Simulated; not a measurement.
Entries from a set of simulations; values are calculated unless marked as measured.

## Converging the field response of a KCaF3 (001), KF faces film

The cell holds 12 atoms: 3 K, 7 F and 2 Ca. Cell: a = 4.380 Å, b = 4.380 Å, c = 26.760 Å, α = 90.0°, β = 90.0°, γ = 90.0°. It derives from KCaF3 (perovskite KCaF3). Vacuum lies along c.

```xyz
12
Lattice="4.3800 0.0000 0.0000 0.0000 4.3800 0.0000 0.0000 0.0000 26.7600" Properties=species:S:1:pos:R:3
K     0.0000    0.0000    9.0000
F     2.1900    2.1900    9.0000
Ca    2.1900    2.1900   11.1900
F     0.0000    2.1900   11.1900
F     2.1900    0.0000   11.1900
K     0.0000    0.0000   13.3800
F     2.1900    2.1900   13.3800
Ca    2.1900    2.1900   15.5700
F     0.0000    2.1900   15.5700
F     2.1900    0.0000   15.5700
K     0.0000    0.0000   17.7600
F     2.1900    2.1900   17.7600
```

```
method                                                      : plane-wave DFT, PBE, built-in PAW (and 4 further levels or steps)
program                                                     : unnamed code
settings of one run                                         : compound KCaF3, prototype perovskite, face (001), KF faces, units 2, setting first choice
cost                                                        : 21 runs, 4.2 min in all on 4 threads of Intel Xeon 6975P-C (Granite Rapids), shared host (the runs of this entry)
notes                                                       : The program’s warnings: xc potential rough in thin density. The film is symmetric and its atoms are held, so the dipole is the electronic response to the field alone. Times of a few seconds on a shared host rank the settings only roughly.
equivalent conductor thickness, first choice                : 5.878 Å
equivalent conductor thickness, cutoff 600 eV               : 5.879 Å
equivalent conductor thickness, mesh 1x1                    : 6.409 Å
equivalent conductor thickness, vacuum 26 Å                 : 5.878 Å
equivalent conductor thickness, LDA, built-in PAW (420 eV)    : 5.941 Å
equivalent conductor thickness, r2SCAN, built-in PAW (500 eV) : 5.632 Å
```

The first choice gives 5.88 Å. Numerical settings off by more than 1 % against it: mesh 1x1 (+9.0 %).

[Logs are printed without paths, hosts, clocks, repeated set-up lines and the standing remarks that a program may print on its own settings, such as how far it seeks lower states.]

[Hosts, paths, dates, database ids (printed as entryN), source tags and the programs' standing remarks are cut or masked in the printed files.]

[Maps of the electrostatic potential energy from the program leave out the sawtooth potential of an applied field or a dipole correction, so their vacuum need not be flat; planar profiles and work functions include it.]
